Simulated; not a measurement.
# Te2W monolayer (1T): modes against biaxial strain in the plane of the sheet, part 2 of 3

Aim: how do the optical modes of Te2W monolayer (1T) shift and split under this strain?

DFT LDA, scalar-relativistic, plane waves, PAW; PAW set soft_1.

So far. Step 4 (Tight relaxation): The largest force component left is 0.27 meV/Å, within the tolerances set.

**5. Zone-centre response at rest**

Phonons follow from the second derivative of the energy, found here by linear response.

The modes at rest are the reference of the series.

File input.yaml:

```yaml
crystal:
  lattice:
    - [3.4143858563, 0.0, 0.0]
    - [-1.7071929281, 2.9569448899, 0.0]
    - [0.0, 0.0, 30.424]
  atoms:
    - { symbol: W, position: [0.0, 0.0, 0.328687878] }
    - { symbol: Te, position: [0.3333333333, 0.6666666667, 0.3897287255] }
    - { symbol: Te, position: [0.6666666667, 0.3333333333, 0.2676470305] }
  periodic: [true, true, false]
kpoints:
  mp_grid: { grid: [15, 15, 1] }
hamiltonian:
  xc: lda
  pseudopotentials: { kind: paw, paw: { folder: soft_1 }, xc_functional: pbe }
scf:
  occupations: { method: methfessel_paxton, width: 0.2 }
output:
  eigenvalues: true
phonons:
  method: dfpt
```

The run is started by

```
> dft run input.yaml --threads 4 --pin off --max-ram 16384MiB --backend cpu --events-out ev --progress --plain --runs-dir out
```

Numbers of over 12 decimals in the logs are rounded to 6 here.

The log of the run:

```text
Warning: crystal.symmetry: narrowed to the stabiliser of the run's FFT grids — unitary ops 12 → 6. A phonons.method: dfpt run fills in the rows of the dynamical matrix that it does not solve by its symmetry operations, which is exact only for operations that map its FFT grids onto themselves: filled in by any other, the frequencies could depend on the order in which like atoms are typed, or, by more than the grids' own error, on where the crystal sits among the grids' points. Excluded: 6 operations. The run can therefore solve more perturbations, solve them on more k-points, or both, and cost more. [rest of the remark cut]
[...]
Crystal: 3 atoms, lattice volume = 307.165 Å³
Basis set: ecut = 420 eV, 5981 PW (Γ), exchange–correlation on 48×48×432 points (8 copies of the dense FFT grid, shifted against one another)
Bands: 28, of which v1, the nominal top of the filled ones, is band 23 counted from 1 (22 counted from 0)
Symmetry: 12 space group operations
k-points: 64 of 225 (irreducible under 2 space group operations, time reversal used)
[...]
SCF iter   1: F=—  HF=-23785.401102 eV  |F-HF|=—  |Δ(HF+E_count)|=         —  Δρ=1.50e-2  dr2=3.62e0  ethr=3.10e-3  ⟨swp⟩=15.7  Hψ=13904  notcnv=0
[...]
SCF iter  11: F=-23784.808278 eV  HF=-23784.808278 eV  |F-HF|=4.00e-11  |Δ(HF+E_count)|=  7.17e-10  S|Δr|=    0.00e0  Δρ=2.06e-8  dr2=1.58e-12  ethr=1.00e-12  ⟨swp⟩=16.9  Hψ=16898  notcnv=0
SCF 1 converged in 11 iterations: F = -23784.808278 eV  dr2 = 1.58e-12
[...]
DFPT response loops at Γ: preconditioner auto → none (partly filled bands, converged f_vac=0.740); β = 0.50; Broyden in place of MSR1
SCF converged after 11 iterations
[...]
Free energy (F): -23784.808278 eV
[...]
Internal energy: -23784.813289 eV  (E = F + TS)
E sigma→0 (E₀):  -23784.809531 eV
Entropy (-TS):   0.005011 eV (1.670 meV/atom)
Fermi energy:    -4.238908 eV
Step filling:    the computed levels leave a gap of 0.0000 eV = 0.0 smearing widths at the electron count; against every level under it full and every level over it empty, smearing changes F+E_penalty+E_count by +1.680 meV and its σ→0 estimate by +0.428 meV
[...]
--- Band table (eV; the first three rows and the last of 64) ---
  k-point 0: bands = [... 19 lower, -6.8537, -5.8449, -4.8995, -4.8995, -2.6955, -2.6955, -0.9053 (-0.9063°), -0.5685, ... 1 higher]
  k-point 1: bands = [... 19 lower, -6.7284, -5.8455, -5.0631, -5.0144, -3.0151, -2.6453, -0.7869 (-0.7878°), -0.7613, ... 1 higher]
  k-point 2: bands = [... 19 lower, -6.6554, -6.0051, -5.4695, -5.2556, -3.4979, -2.5950, -1.6069 (-1.6069°), -0.5859, ... 1 higher]
  k-point 63: bands = [... 19 lower, -8.1032, -7.8891, -6.9992, -4.5350, -4.0777, -2.7966, -2.5774, -0.7791, ... 1 higher]
  ° read free of the cell's end (the report's vacuum.weakly_bound_levels)
--- Phonons (Γ-DFPT): 6 representative perturbations + reference, on 64 of 225 k-points (Σ response iterations 25) ---
  ASR residual: 7.193e-5 → 0.000e0 eV/Å²; symmetrization residual: 1.560e-5 eV/Å²
  The last average, over the group as it would stand without the narrowing to the FFT grids, took up to 2.596e-5 eV/Å² of the zone centre's force constants
  ASR residual per site (eV/Å²): 7.19e-5 6.93e-5 1.50e-5
  Γ frequencies (cm⁻¹): 0.00 0.00 0.00 118.84 118.84 155.02 155.02 170.79 218.01
  non-analytic LO–TO correction: not included (Born effective charges unavailable; polar crystals: no LO–TO splitting at Γ)
```

Run time: 92 s. Hardware: 4 threads of Arm Neoverse V2, shared host; peak memory 1.8 GiB.

In the SCF lines HF is the Harris–Foulkes energy and dr2 the Hartree energy of the density residual, in eV; the loop may stop once dr2 is under the threshold and the program's other checks hold. Hψ counts applications of the Hamiltonian.

Numbers from this step:

```yaml
sum_rule_residual_before_enforcement: 7.19e-5 eV/Å²
point_group: -3m
highest_optical_mode_at_the_zone_centre_no_lo_to_term: 218.0 cm⁻¹
lowest_optical_zone_centre_mode: 118.8 cm⁻¹
```

Patterns of degenerate modes are one choice out of their space. The modes at Γ (shares of kinetic energy by element, %):

```
mode  frequency (cm⁻¹)  symmetry  W %  Te %
   1               0.0  acoustic   42    58
   2               0.0  acoustic   42    58
   3               0.0  acoustic   42    58
   4             118.8        Eg    0   100
   5             118.8        Eg    0   100
   6             155.0        Eu   58    42
   7             155.0        Eu   58    42
   8             170.8       A1g    0   100
   9             218.0       A2u   58    42
```

Displacements in mode 4 (118.8 cm⁻¹), the largest set to 1:
```
W1   0.00  0.00  0.00
Te2  0.87  1.00  0.00
Te3 -0.87 -1.00  0.00
```

Displacements in mode 9 (218.0 cm⁻¹), the largest set to 1:
```
W1   0.00  0.00  1.00
Te2  0.00  0.00 -0.72
Te3  0.00  0.00 -0.72
```

Before it was imposed, the acoustic sum rule was missed by 7.2e-5 eV/Å². Small misses are needed for a sound result but don't prove that mesh and cutoff are converged. The lowest optical mode is real, 119 cm⁻¹.

**6. A member of the series: biaxial strain of +5 % in the plane of the sheet**

The cell takes a biaxial strain of +5 % in the plane of the sheet. The cell is held, and the atoms relax in it.

input.yaml, the sections that differ from step 5:

```yaml
crystal:
  lattice:
    - [3.5851051492, 0.0, 0.0]
    - [-1.7925525746, 3.1047921344, 0.0]
    - [0.0, 0.0, 30.424]
  atoms:
    - { symbol: W, position: [0.0, 0.0, 0.328687878] }
    - { symbol: Te, position: [0.3333333333, 0.6666666667, 0.3873940862] }
    - { symbol: Te, position: [0.6666666667, 0.3333333333, 0.2699816698] }
  periodic: [true, true, false]
output:
  forces: true
  stress: true
  eigenvalues: true
relax:
  adjacent_minimum: "off"
  f_tol: 0.001
  max_steps: 60
# kpoints, hamiltonian, scf: as in step 5
# phonons: removed
```

The log of the run:

```text
[...]
--- Relaxed structure (5 steps of the walk, 4 accepted, 0 SCFs on fresh bases) ---
  F+E_penalty+E_count = -23784.68425251 eV   max|allowed force component| = 1.549e-4 eV/Å
  cell:  # Å, volume = 338.6497 Å³
    - [3.585105, 0.0, 0.0]
    - [-1.792553, 3.104792, 0.0]
    - [0.0, 0.0, 30.424]
  atoms:
    - { symbol: W, position: [0, 0, 0.328687878] }
    - { symbol: Te, position: [0.333333, 0.666667, 0.386748] }
    - { symbol: Te, position: [0.666667, 0.333333, 0.270628] }
[key lines of the parts left out:]
SCF converged after 3 iterations
Free energy (F): -23784.684253 eV
Fermi energy:    -4.223831 eV
P = ½ c Tr σ = -3.2808 N/m
```

It took 16 s on 4 threads; peak memory 0.69 GiB; 61 s of CPU time.

Relaxation path:

```
step  energy less that of the first step (eV)  largest force component (eV/Å)
   1                                   0.0000                          0.2312
   2                                   0.0194                          0.5463
   3                                  -0.0046                          0.0115
   4                                  -0.0046                          0.0001
   5                                  -0.0046                          0.0002
```

Relaxation step 2 was tried and not accepted.

Forces are held to the 12 operations that the run works with; a distortion that breaks them can't arise in this run.

The atoms that moved most (Å):

```
atom     dx     dy      dz  length
 Te2  0.000  0.000  -0.020   0.020
 Te3  0.000  0.000   0.020   0.020
```

Final coordinates:

```xyz
3
Lattice="3.5851 0.0000 0.0000 -1.7926 3.1048 0.0000 0.0000 0.0000 30.4240" Properties=species:S:1:pos:R:3
W     0.0000    0.0000   10.0000
Te    0.0000    2.0699   11.7664
Te    1.7926    1.0349    8.2336
```

This step gave:

```yaml
area_per_atom: 3.71 Å²
```

The largest force component left is 0.15 meV/Å.

**7. Modes of this member: biaxial strain of +5 % in the plane of the sheet**

The zone-centre modes follow for biaxial strain of +5 % in the plane of the sheet.

input.yaml, the sections that differ from step 6:

```yaml
crystal:
  lattice:
    - [3.5851051492, 0.0, 0.0]
    - [-1.7925525746, 3.1047921344, 0.0]
    - [0.0, 0.0, 30.424]
  atoms:
    - { symbol: W, position: [0.0, 0.0, 0.328687878] }
    - { symbol: Te, position: [0.3333333333, 0.6666666667, 0.3867477134] }
    - { symbol: Te, position: [0.6666666667, 0.3333333333, 0.2706280426] }
  periodic: [true, true, false]
output:
  eigenvalues: true
phonons:
  method: dfpt
# kpoints, hamiltonian, scf: as in step 6
# relax: removed
```

The log of the run:

```text
[...]
Crystal: 3 atoms, lattice volume = 338.650 Å³
Basis set: ecut = 420 eV, 6467 PW (Γ), exchange–correlation on 48×48×432 points (8 copies of the dense FFT grid, shifted against one another)
Bands: 28, of which v1, the nominal top of the filled ones, is band 23 counted from 1 (22 counted from 0)
Symmetry: 12 space group operations
k-points: 64 of 225 (irreducible under 2 space group operations, time reversal used)
[...]
SCF iter   1: F=—  HF=-23785.159932 eV  |F-HF|=—  |Δ(HF+E_count)|=         —  Δρ=1.38e-2  dr2=2.47e0  ethr=3.10e-3  ⟨swp⟩=14.6  Hψ=13668  notcnv=0
[...]
SCF iter  11: F=-23784.684237 eV  HF=-23784.684237 eV  |F-HF|=1.46e-11  |Δ(HF+E_count)|=   5.11e-9  S|Δr|=    0.00e0  Δρ=1.85e-8  dr2=1.27e-12  ethr=1.00e-12  ⟨swp⟩=17.0  Hψ=16385  notcnv=0
SCF 1 converged in 11 iterations: F = -23784.684237 eV  dr2 = 1.27e-12
[...]
SCF converged after 11 iterations
[...]
Free energy (F): -23784.684237 eV
[...]
Internal energy: -23784.688293 eV  (E = F + TS)
E sigma→0 (E₀):  -23784.685251 eV
Entropy (-TS):   0.004055 eV (1.352 meV/atom)
Fermi energy:    -4.223855 eV
[...]
--- Band table (eV; the first three rows and the last of 64) ---
  k-point 0: bands = [... 19 lower, -6.9686, -5.3430, -5.1853, -5.1853, -3.5494, -3.5494, -0.8807, -0.6723, ... 1 higher]
  k-point 1: bands = [... 19 lower, -6.7047, -5.4821, -5.3185, -5.2925, -3.6980, -3.4527, -1.1366 (-1.1366°), -0.7759, ... 1 higher]
  k-point 2: bands = [... 19 lower, -6.5418, -6.0902, -5.5914, -5.3536, -3.8511, -3.2967, -1.8734, -0.9770, ... 1 higher]
  k-point 63: bands = [... 19 lower, -8.0785, -7.8614, -6.9214, -4.5811, -4.1081, -3.3243, -2.7095, -0.8826, ... 1 higher]
  ° read free of the cell's end (the report's vacuum.weakly_bound_levels)
[...]
ASR residual: 4.075e-5 → 0.000e0 eV/Å²; symmetrization residual: 2.809e-5 eV/Å²
[...]
ASR residual per site (eV/Å²): 4.07e-5 3.65e-5 4.00e-5
  Γ frequencies (cm⁻¹): 0.00 0.00 0.00 119.83 119.83 140.15 140.15 159.15 218.11
[...]
```

It took 94 s on 4 threads; peak memory 2 GiB; 6 min of CPU time.

Numbers from this step:

```yaml
sum_rule_residual_before_enforcement: 4.07e-5 eV/Å²
highest_optical_mode_at_the_zone_centre_no_lo_to_term: 218.1 cm⁻¹
lowest_optical_zone_centre_mode: 119.8 cm⁻¹
```

Patterns of degenerate modes are one choice out of their space. Modes at Γ, with each element's share of the kinetic energy:

```
mode  frequency (cm⁻¹)  symmetry  W %  Te %
   1               0.0  acoustic   42    58
   2               0.0  acoustic   42    58
   3               0.0  acoustic   42    58
   4             119.8        Eg    0   100
   5             119.8        Eg    0   100
   6             140.2        Eu   58    42
   7             140.2        Eu   58    42
   8             159.2       A1g    0   100
   9             218.1       A2u   58    42
```

The lowest optical mode is real, 120 cm⁻¹, and the highest lies at 218.1 cm⁻¹.

**8. A member of the series: biaxial strain of -3 % in the plane of the sheet**

The cell takes a biaxial strain of -3 % in the plane of the sheet. The cell is held, and the atoms relax in it.

input.yaml, the sections that differ from step 7:

```yaml
crystal:
  lattice:
    - [3.3119542806, 0.0, 0.0]
    - [-1.6559771403, 2.8682365432, 0.0]
    - [0.0, 0.0, 30.424]
  atoms:
    - { symbol: W, position: [0.0, 0.0, 0.328687878] }
    - { symbol: Te, position: [0.3333333333, 0.6666666667, 0.3907796743] }
    - { symbol: Te, position: [0.6666666667, 0.3333333333, 0.2665960817] }
  periodic: [true, true, false]
output:
  forces: true
  stress: true
  eigenvalues: true
relax:
  adjacent_minimum: "off"
  f_tol: 0.001
  max_steps: 60
# kpoints, hamiltonian, scf: as in step 7
# phonons: removed
```

The log of the run:

```text
[...]
Crystal: 3 atoms, lattice volume = 289.012 Å³
Basis set: ecut = 420 eV, 5753 PW (Γ)
Bands: 28, of which v1, the nominal top of the filled ones, is band 23 counted from 1 (22 counted from 0)
Symmetry: 12 space group operations
[...]
k-points: 27 of 225
[...]
--- Relaxed structure (5 steps of the walk, 4 accepted, 0 SCFs on fresh bases) ---
  F+E_penalty+E_count = -23784.74116465 eV   max|allowed force component| = 7.344e-5 eV/Å
  cell:  # Å, volume = 289.0118 Å³
    - [3.311954, 0.0, 0.0]
    - [-1.655977, 2.868237, 0.0]
    - [0.0, 0.0, 30.424]
  atoms:
    - { symbol: W, position: [0, 0, 0.328688] }
    - { symbol: Te, position: [0.333333, 0.666667, 0.391268] }
    - { symbol: Te, position: [0.666667, 0.333333, 0.266108] }
[key lines of the parts left out:]
SCF converged after 3 iterations
Free energy (F): -23784.741165 eV
Fermi energy:    -4.312748 eV
P = ½ c Tr σ = 3.9718 N/m
```

Elapsed: 16 s, on 4 threads; peak memory 0.65 GiB.

The steps of the relaxation:

```
step  energy less that of the first step (eV)  largest force component (eV/Å)
   1                                   0.0000                          0.2221
   2                                   0.0213                          0.5751
   3                                  -0.0033                          0.0080
   4                                  -0.0033                          0.0001
   5                                  -0.0033                          0.0001
```

Relaxation step 2 was tried and not accepted.

The run keeps the 12 symmetry operations that it works with, so distortions that break them were not tested.

The atoms that moved most (Å):

```
atom     dx     dy      dz  length
 Te3  0.000  0.000  -0.015   0.015
 Te2  0.000  0.000   0.015   0.015
```

Final coordinates:

```xyz
3
Lattice="3.3120 0.0000 0.0000 -1.6560 2.8682 0.0000 0.0000 0.0000 30.4240" Properties=species:S:1:pos:R:3
W     0.0000    0.0000   10.0000
Te    0.0000    1.9122   11.9039
Te    1.6560    0.9561    8.0961
```

Numbers from this step:

| Item | Value |
| --- | --- |
| area per atom | 3.166 Å² |

The largest force component left is 0.073 meV/Å.

(Continued in part 3 of 3.)

[Logs are printed without paths, hosts, clocks, repeated set-up lines and the standing remarks that a program may print on its own settings, such as how far it seeks lower states.]

[Hosts, paths, dates, database ids (printed as entryN), source tags and the programs' standing remarks are cut or masked in the printed files.]
